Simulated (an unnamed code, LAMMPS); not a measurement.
# Liquid propylene carbonate at 300 K (182 atoms): cheaper and dearer calculations compared, part 3 of 4

Aim: see how far forces, energy, pressure and gap of liquid propylene carbonate at 300 K (182 atoms) move when the settings change, and what each change costs. A setting counts as converged where the r.m.s. difference of forces stays under 1 % of the r.m.s. force.

unnamed code; Kohn-Sham DFT, PBE+D3(BJ), PAW (set soft_2), plane waves.

The cell: 56 C, 42 O and 84 H. The network of contacts between molecules at the start is that of the classical potential that made the cell. Sampling is at Γ alone, for a cell whose shortest periodic width is 13 Å.

So far. Step 6 (Charge +1 (smearing 0.025 eV, spin polarised)): Forces differ from the reference by 97 meV/Å r.m.s., 9.3 % of their size. It took 4.8 times the reference's time (shared host, so rough). The charged cell sits on a uniform background, and 7 levels, counted over both spins, are partly filled, with a moment of 0.93 μB; smearing, self-interaction or a start without moments can each leave the charge so.

**8. Functional PBE0+D3(BJ)**

PBE0 mixes in a quarter of exact exchange at all ranges. Besides, the parameters of the dispersion term change with the functional.

This step: Kohn-Sham DFT, PBE0+D3(BJ), PAW (set soft_2), plane waves (unnamed code).

The input, input.yaml:

```yaml
crystal:
  lattice:
    - [12.54886, 0.0, 0.0]
    - [0.0, 12.54886, 0.0]
    - [0.0, 0.0, 12.54886]
  atoms:
    [... the 182 atom lines of step 3 ...]
kpoints:
  mp_grid: { grid: [1, 1, 1] }
hamiltonian:
  xc: pbe0
  dispersion: d3bj
scf:
  occupations: { method: fixed }
output:
  forces: true
  stress: true
  populations: true
  dos:
    method: { smearing: { sigma: 0.1 } }
    de: 0.1
    projected: { site_lists: { C: [C], H: [H], O: [O] } }
  eigenvalues: true
```

Launch:

```console
$ dft run input.yaml --threads 8 --pin off --max-ram 15872MiB --backend cpu --events-out ev --progress --plain --runs-dir out
```

Numbers of over 12 decimals in the logs are rounded to 6 here.

The log of the run:

```text
Warning: output.stress: scf.convergence.dr2_threshold = 1e-7 eV (the SCF's general default) is looser than the 1.6e-9 eV advised for a printed stress (1e-10 eV for each atom of the cell: 182, of which 16 are counted). What an SCF threshold leaves in a stress goes as its square root, and in the free energy as the threshold itself, and one threshold admits the most on a small cell: [...]
Warning: output.stress: scf.exx.energy_threshold = 1e-6 eV is looser than the 1.6e-7 eV advised for a stress under a hybrid functional (1e-8 eV for each atom of the cell: 182, of which 16 are counted). Every SCF of the exchange loop can meet its threshold on dr2 while the loop round them stops early: [...]
[...]
davidson cushion auto → on  (no smearing: the cushion is to keep the highest requested band from converging to the state above it; pin scf.eigensolver.cushion to override)
Crystal: 182 atoms, lattice volume = 1976.118 Å³
Basis set: ecut = 420 eV, 38497 PW (Γ), exchange–correlation on 180×180×180 points (8 copies of the dense FFT grid, shifted against one another)
Bands: 462, of which v1, the nominal top of the filled ones, is band 280 counted from 1 (279 counted from 0)
Symmetry: 1 space group operations
[...]
k-points: 1
[...]
SCF iter   1: F=—  HF=-39207.368994 eV  |F-HF|=—  |Δ(HF+E_count)|=         —  Δρ=5.71e-3  dr2=6.87e-1  ethr=1.77e-3  ⟨swp⟩=9.0  Hψ=2521  notcnv=0
[...]
SCF iter   5: F=-39207.275985 eV  HF=-39207.275962 eV  |F-HF|=2.30e-5  |Δ(HF+E_count)|=   1.65e-3  Δρ=2.80e-4  dr2=8.41e-4  ethr=1.27e-6  ⟨swp⟩=4.0  Hψ=1253  notcnv=0
SCF 1 stopped early in 5 iterations: F = -39207.275985 eV  dr2 = 8.41e-4
[...]
Frozen-core exchange: fock
SCF iter   1: F=—  HF=-39208.937427 eV  |F-HF|=—  |Δ(HF+E_count)|=         —  Δρ=7.56e-3  dr2=8.57e-1  ethr=1.50e-6  ⟨swp⟩=11.0  Hψ=2844  notcnv=0
[...]
iter 7 solved again at ethr=2.64e-9 eV; its pass at ethr=1.97e-7 eV (dr2=1.48e-5 eV) is discarded
SCF iter   7: F=-39208.898521 eV  HF=-39208.898529 eV  |F-HF|=8.18e-6  |Δ(HF+E_count)|=   3.10e-4  Δρ=4.22e-5  dr2=4.11e-5  ethr=2.64e-9  ⟨swp⟩=4.0  Hψ=2439  notcnv=0
SCF 2 stopped early in 7 iterations: F = -39208.898521 eV  dr2 = 4.11e-5
  Residual-converged pass: ⟨swp⟩=3.0  Hψ=1049  notcnv=0  max |occ|·‖R‖ = 4.6e-6 eV (tolerance 6.7e-6 eV)  dr2=4.10e-5  dr2_onsite=9.10e-7  max |Δocc| = 0.0e0
[...]
hybrid outer 1: dexx = +2.679e-1 eV, tail = 2.65e-4 eV
Frozen-core exchange: fock
SCF iter   1: F=—  HF=-39208.896801 eV  |F-HF|=—  |Δ(HF+E_count)|=         —  Δρ=5.41e-5  dr2=4.07e-5  ethr=2.37e-7  ⟨swp⟩=7.0  Hψ=1228  notcnv=0
[...]
SCF iter   5: F=—  HF=-39208.896798 eV  |F-HF|=—  |Δ(HF+E_count)|=   2.51e-7  Δρ=2.20e-6  dr2=4.34e-8  ethr=8.83e-12  ⟨swp⟩=10.0  Hψ=1818  notcnv=0
SCF iter   6: F=-39208.896798 eV  HF=-39208.896798 eV  |F-HF|=1.00e-9  |Δ(HF+E_count)|=   1.17e-8  Δρ=3.99e-7  dr2=4.54e-9  ethr=7.19e-12  ⟨swp⟩=3.0  Hψ=1077  notcnv=0
SCF 3 converged in 6 iterations: F = -39208.896798 eV  dr2 = 4.54e-9
[...]
hybrid outer 2: dexx = +1.017e-5 eV, tail = 5.07e-8 eV, Δε = 1.44e-3 eV (about 2.12e-5 eV left of the loop's levels), ΔF = 1.57e-2 eV/Å (tail 1.07e-3)
hybrid SCF converged: 2 outer / 13 inner (+5 warm-up), last move |dexx| = 1.02e-5 eV, tail = 5.07e-8 eV
[...]
Free energy (F): -39208.896799 eV
Frozen-core exchange: fock
[...]
Internal energy: -39208.896799 eV  (E = F + TS)
E sigma→0 (E₀):  -39208.896799 eV
Fermi energy:    -2.737709 eV
[...]
Σ components = -39208.896799   (vs F -39208.896799, Δ=0.00e0)
--- Forces (eV/Å), atoms counted from 1 ---
  atom   1  C     -0.04978845     1.14969470    -0.84386605
  atom   2  C     -1.43715684    -2.74665870     0.95251965
  atom   3  C     -2.69370101     0.80564303     2.22131865
  atom   4  O     -0.57113564     0.36921696    -2.31892565
[...]
atom 182  H      0.40721294     0.07515276     0.16737338
  max |Σ_I F_I| component: 6.66e-4 eV/Å
--- Stress (GPa, compression-positive) ---
       -1.214748      -0.146235      -0.591177
       -0.146234       0.258215       0.175759
       -0.591175       0.175759      -1.013241
  P = ⅓ Tr σ = -0.6566 GPa (-6.566 kbar)
--- Band table (eV) ---
[...]
--- Löwdin populations: 182 sites ---
  site symbol       q [e]
     0      C      4.4607
     1      C      3.8851
     2      C      4.0503
[...]
181      H      0.7872
  spilling = 0.013529 (of n_electrons = 560.000000)
```

Elapsed: 6.7 min, on 8 threads of Intel Xeon at 2.70GHz, shared host; peak memory 7.2 GiB.

The program notes that the exchange threshold is loose for the stress and the SCF threshold is loose for the stress.

Forces differ from the reference by 332 meV/Å r.m.s., 32 % of their size; the pressure by -3.3 GPa and the gap by +2.5 eV. It took 6.7 min and 18 cycles; the reference's time can't be set against it, since the two runs asked for unlike analyses.

**9. Dispersion D4**

One dispersion term is swapped for another; the reference holds D3(BJ). Such a term doesn't depend on the density, so the levels stay.

This step: Kohn-Sham DFT, PBE+D4, PAW (set soft_2), plane waves (unnamed code).

input.yaml: that of step 8 with these lines changed.

```diff
@@ -10,4 +10,4 @@
 hamiltonian:
-  xc: pbe0
-  dispersion: d3bj
+  xc: pbe
+  dispersion: d4
 scf:
@@ -19,3 +19,3 @@
   dos:
-    method: { smearing: { sigma: 0.1 } }
+    method: { smearing: { sigma: 0.15 } }
     de: 0.1
```

The log of the run:

```text
[...]
Crystal: 182 atoms, lattice volume = 1976.118 Å³
Basis set: ecut = 420 eV, 38497 PW (Γ), exchange–correlation on 180×180×180 points (8 copies of the dense FFT grid, shifted against one another)
Bands: 462, of which v1, the nominal top of the filled ones, is band 280 counted from 1 (279 counted from 0)
Symmetry: 1 space group operations
[...]
k-points: 1
[...]
SCF iter   1: F=—  HF=-39207.939104 eV  |F-HF|=—  |Δ(HF+E_count)|=         —  Δρ=5.70e-3  dr2=6.70e-1  ethr=1.77e-3  ⟨swp⟩=5.0  Hψ=1599  notcnv=0  defer=179
[...]
SCF iter  10: F=—  HF=-39207.821649 eV  |F-HF|=—  |Δ(HF+E_count)|=   1.25e-8  Δρ=2.82e-6  dr2=1.41e-7  ethr=1.79e-11  ⟨swp⟩=16.0  Hψ=3214  notcnv=0
SCF iter  11: F=-39207.821649 eV  HF=-39207.821649 eV  |F-HF|=9.69e-9  |Δ(HF+E_count)|=   2.13e-8  Δρ=1.05e-6  dr2=2.11e-8  ethr=1.79e-11  ⟨swp⟩=4.0  Hψ=1227  notcnv=0
SCF 1 converged in 11 iterations: F = -39207.821649 eV  dr2 = 2.11e-8
[...]
SCF converged after 11 iterations
Free energy (F): -39207.821649 eV
[...]
Internal energy: -39207.821649 eV  (E = F + TS)
E sigma→0 (E₀):  -39207.821649 eV
Fermi energy:    -1.215353 eV
[...]
Σ components = -39207.821649   (vs F -39207.821649, Δ=0.00e0)
--- Forces (eV/Å), atoms counted from 1 ---
  atom   1  C     -0.11854154     1.04190228    -0.83543462
  atom   2  C     -1.38576683    -2.75320355     1.17062164
  atom   3  C     -2.58992250     0.64732434     2.41994811
  atom   4  O     -1.32353385     0.85065519    -2.06505934
[...]
atom 182  H      0.34431585     0.04016177    -0.09890235
  max |Σ_I F_I| component: 1.29e-4 eV/Å
--- Stress (GPa, compression-positive) ---
        2.133801      -0.388320      -0.296075
       -0.388320       3.355778      -0.570665
       -0.296075      -0.570666       2.292915
  P = ⅓ Tr σ = 2.5942 GPa (25.942 kbar)
--- Band table (eV) ---
[...]
--- Löwdin populations: 182 sites ---
  site symbol       q [e]
     0      C      4.4688
     1      C      3.8969
     2      C      4.0645
[...]
181      H      0.7891
  spilling = 0.013153 (of n_electrons = 560.000000)
```

Wall time 33 s (8 threads); peak memory 2.8 GiB.

Forces differ from the reference by 15 meV/Å r.m.s., 1.4 % of their size; the pressure by -0.027 GPa.

**10. Functional r2SCAN+D3(BJ) (500 eV)**

The meta-GGA r2SCAN uses the kinetic energy density as well as the density and its gradient. Besides, the parameters of the dispersion term change with the functional and the cutoff goes from 420 to 500 eV.

This step: Kohn-Sham DFT, r2SCAN+D3(BJ), PAW (set soft_2), plane waves (unnamed code).

input.yaml: that of step 9 with these lines changed.

```diff
@@ -10,4 +10,4 @@
 hamiltonian:
-  xc: pbe
-  dispersion: d4
+  xc: r2scan
+  dispersion: d3bj
 scf:
@@ -19,3 +19,3 @@
   dos:
-    method: { smearing: { sigma: 0.15 } }
+    method: { smearing: { sigma: 0.08 } }
     de: 0.1
```

The log of the run:

```text
Warning: the engine holds no damping parameters fitted to this dispersion correction and functional, so the run takes those fitted to r2scan beside the three-body term, which d3bj leaves out (hamiltonian.dispersion, under Limitations)
[...]
Crystal: 182 atoms, lattice volume = 1976.118 Å³
Basis set: ecut = 500 eV, 50181 PW (Γ), exchange–correlation on 384×384×384 points (64 copies of the dense FFT grid, shifted against one another)
Bands: 462, of which v1, the nominal top of the filled ones, is band 280 counted from 1 (279 counted from 0)
Symmetry: 1 space group operations
[...]
k-points: 1
[...]
SCF iter   1: F=—  HF=-39294.858795 eV  |F-HF|=—  |Δ(HF+E_count)|=         —  Δρ=9.97e-3  dr2=1.99e0  dr2_τ=1.65e1  ethr=1.77e-3  ⟨swp⟩=5.0  Hψ=1630  notcnv=0  defer=178
[...]
SCF iter  10: F=—  HF=-39293.632892 eV  |F-HF|=—  |Δ(HF+E_count)|=   2.33e-6  Δρ=3.73e-6  dr2=2.77e-7  dr2_τ=3.58e-8  ethr=1.89e-10  ⟨swp⟩=2.0  Hψ=569  notcnv=0  defer=178
SCF iter  11: F=-39293.632892 eV  HF=-39293.632892 eV  |F-HF|=9.96e-8  |Δ(HF+E_count)|=   4.69e-7  Δρ=1.12e-6  dr2=3.07e-8  dr2_τ=3.42e-9  ethr=1.79e-11  ⟨swp⟩=16.0  Hψ=3421  notcnv=0
SCF 1 converged in 11 iterations: F = -39293.632892 eV  dr2 = 3.07e-8
[...]
SCF converged after 11 iterations
Free energy (F): -39293.632892 eV
[...]
Internal energy: -39293.632892 eV  (E = F + TS)
E sigma→0 (E₀):  -39293.632892 eV
Fermi energy:    -1.586978 eV
[...]
Σ components = -39293.632892   (vs F -39293.632892, Δ=0.00e0)
--- Forces (eV/Å), atoms counted from 1 ---
  atom   1  C     -0.13463903     0.98939803    -0.84963142
  atom   2  C     -1.38579059    -2.74292064     1.24594902
  atom   3  C     -2.59966881     0.79457299     2.52331484
  atom   4  O     -0.94649087     0.63135991    -2.29008490
[...]
atom 182  H      0.39248776     0.07567761     0.13765624
  max |Σ_I F_I| component: 2.51e-4 eV/Å
--- Stress (GPa, compression-positive) ---
        0.029487      -0.298660      -0.411778
       -0.298660       1.435173      -0.257203
       -0.411778      -0.257203       0.159536
  P = ⅓ Tr σ = 0.5414 GPa (5.414 kbar)
--- Band table (eV) ---
[...]
--- Löwdin populations: 182 sites ---
  site symbol       q [e]
     0      C      4.4641
     1      C      3.8804
     2      C      4.0481
[...]
181      H      0.7901
  spilling = 0.013281 (of n_electrons = 560.000000)
```

The job ended after 65 s (8 threads; peak memory 5.8 GiB; 7.5 min of CPU time).

Notices of the run: dispersion damping borrowed.

Forces differ from the reference by 194 meV/Å r.m.s., 19 % of their size; the pressure by -2.1 GPa and the gap by +0.54 eV. It took 65 s and 11 cycles; the reference's time can't be set against it, since the two runs asked for unlike analyses.

**11. Cutoff 300 eV**

The basis is cut, and this run measures the price in accuracy. It goes from 420 to 300 eV.

This step: Kohn-Sham DFT, PBE+D3(BJ), PAW (set soft_2), plane waves (unnamed code).

input.yaml: that of step 10 with these lines changed.

```diff
@@ -10,3 +10,3 @@
 hamiltonian:
-  xc: r2scan
+  xc: pbe
   dispersion: d3bj
@@ -23 +23,3 @@
   eigenvalues: true
+basis:
+  ecutwfc: "300 eV"
```

The log of the run:

```text
[...]
Crystal: 182 atoms, lattice volume = 1976.118 Å³
Basis set: ecut = 300 eV, 23439 PW (Γ), exchange–correlation on 144×144×144 points (8 copies of the dense FFT grid, shifted against one another)
Bands: 462, of which v1, the nominal top of the filled ones, is band 280 counted from 1 (279 counted from 0)
Symmetry: 1 space group operations
[...]
k-points: 1
[...]
SCF iter   1: F=—  HF=-39179.302034 eV  |F-HF|=—  |Δ(HF+E_count)|=         —  Δρ=1.34e-2  dr2=1.28e0  ethr=1.77e-3  ⟨swp⟩=5.0  Hψ=1591  notcnv=0  defer=179
[...]
SCF iter  11: F=-39179.269350 eV  HF=-39179.269350 eV  |F-HF|=1.40e-8  |Δ(HF+E_count)|=   2.42e-8  Δρ=1.07e-6  dr2=2.46e-8  ethr=1.79e-11  ⟨swp⟩=16.0  Hψ=3187  notcnv=0
SCF 1 converged in 11 iterations: F = -39179.269350 eV  dr2 = 2.46e-8
[...]
SCF converged after 11 iterations
Free energy (F): -39179.269350 eV
[...]
Internal energy: -39179.269350 eV  (E = F + TS)
E sigma→0 (E₀):  -39179.269350 eV
Fermi energy:    -1.210913 eV
[...]
--- Forces (eV/Å), atoms counted from 1 ---
  atom   1  C     -0.02601398     1.13174505    -0.83291855
  atom   2  C     -1.47243683    -2.99698378     1.36296825
  atom   3  C     -2.53746823     0.65124353     2.64407984
  atom   4  O     -1.63441787     1.05423667    -2.06038696
  atom   5  C      0.22123277    -0.33931831     0.70200803
  atom   6  O      0.20399785     0.00932875    -0.59359734
  atom   7  O      1.71737468     0.00741669    -2.85050748
  atom   8  H      0.00306726    -0.00894475    -0.12729189
  atom   9  H     -0.26092306    -0.10202853     0.18388416
  atom  10  H      1.11789601    -0.76544229     0.57734992
  atom  11  H      0.44241413    -0.17723891    -0.17397948
  atom  12  H      0.93257688     0.07660862    -0.69654828
  atom  13  H      1.31846620     1.47354265     1.27901494
  atom  14  C     -0.59205180    -0.22036979     0.16052037
[...]
atom 181  H     -0.64661820     0.72459018    -0.13639888
  atom 182  H      0.32971103     0.01963523    -0.21183551
  max |Σ_I F_I| component: 1.78e-4 eV/Å
--- Stress (GPa, compression-positive) ---
        3.344325      -0.478870      -0.198529
       -0.478870       4.511002      -0.831557
       -0.198528      -0.831557       3.540277
  P = ⅓ Tr σ = 3.7985 GPa (37.985 kbar)
--- Band table (eV) ---
[...]
--- Löwdin populations: 182 sites ---
  site symbol       q [e]
     0      C      4.4711
     1      C      3.8941
     2      C      4.0630
[...]
181      H      0.7886
  spilling = 0.013071 (of n_electrons = 560.000000)
```

The job ended after 19 s (8 threads; peak memory 1.9 GiB).

Forces differ from the reference by 119 meV/Å r.m.s., 11 % of their size, far over a tolerance of 1 %; the energy by +157 meV/atom, the pressure by +1.2 GPa and the gap by +0.0098 eV. The setting is coarser than the default on purpose.

**12. Another setting: scf.mixing.preconditioner = "ldos"**

Changed here: scf.mixing.preconditioner = "ldos".

input.yaml: that of step 11 with these lines changed.

```diff
@@ -14,2 +14,3 @@
   occupations: { method: fixed }
+  mixing: { preconditioner: ldos }
 output:
@@ -23,3 +24 @@
   eigenvalues: true
-basis:
-  ecutwfc: "300 eV"
```

The log of the run:

```text
Error: inconsistent input (scf.mixing.preconditioner, scf.occupations.method): ldos needs the smeared local DOS at the Fermi level to build its model. With no smearing kernel (method: fixed, a smearing width below the step floor, tetrahedron integration, or explicit occupations) the LDOS field is never tabulated. [...]
```

It took 0.05 s on 8 threads; peak memory 0.039 GiB.

The run ended with an error.

The program's message: “Error: inconsistent input (scf.mixing.preconditioner, scf.occupations.method): ldos needs the smeared local DOS at the Fermi level to build its model. With no smearing kernel (method: fixed, a smearin …”

Runs without a result: scf.mixing.preconditioner = "ldos" (refused).

**13. All settings compared**

Each row is set against the plane-wave reference (Kohn-Sham DFT, PBE+D3(BJ), PAW (set soft_2), plane waves; r.m.s. force component 1.04 eV/Å). Energies are set beside the reference only for runs with its functional, potentials and electron count. The program adds a Pulay correction for the finite basis to its stress, so pressure follows the cutoff otherwise than in a code without one. Times are for 8 threads of Intel Xeon at 2.70GHz, shared host. The reference's time includes grids, which some other runs skip.

```csv
run,"Δ force, r.m.s. (meV/Å)",share of r.m.s. force (%),Δ energy (meV/atom),Δ pressure (GPa),Δ gap (eV),cycles,time,host memory (GiB)
reference,-,-,-,-,-,11,34 s,2.8
support functions low,6.29,0.605,-4.66,-0.0292,-0.0036,13,2.9 min,3.8
cutoff 250 eV,314,30.1,642,2.33,0.0023,11,19 s,1.6
"charge +1 (smearing 0.025 eV, spin polarised)",97.0,9.32,-,-,-,53,2.7 min,4.8
spin polarised §,0.012,0.0012,0,0,0,13,37 s,3.3
functional PBE0+D3(BJ),332,31.9,-,-3.28,2.52,18,6.7 min,7.2
dispersion D4,14.5,1.40,-,-0.0269,0,11,33 s,2.8
functional r2SCAN+D3(BJ) (500 eV),194,18.7,-,-2.08,0.541,11,65 s,5.8
cutoff 300 eV,119,11.5,157,1.18,0.0098,11,19 s,1.9
```

§ No starting moments were typed, so this run doesn't test for magnetism.

(Continued in part 4 of 4.)

[Logs are printed without paths, hosts, clocks, repeated set-up lines and the standing remarks that a program may print on its own settings, such as how far it seeks lower states.]

[Hosts, paths, dates, database ids (printed as entryN), source tags and the programs' standing remarks are cut or masked in the printed files.]
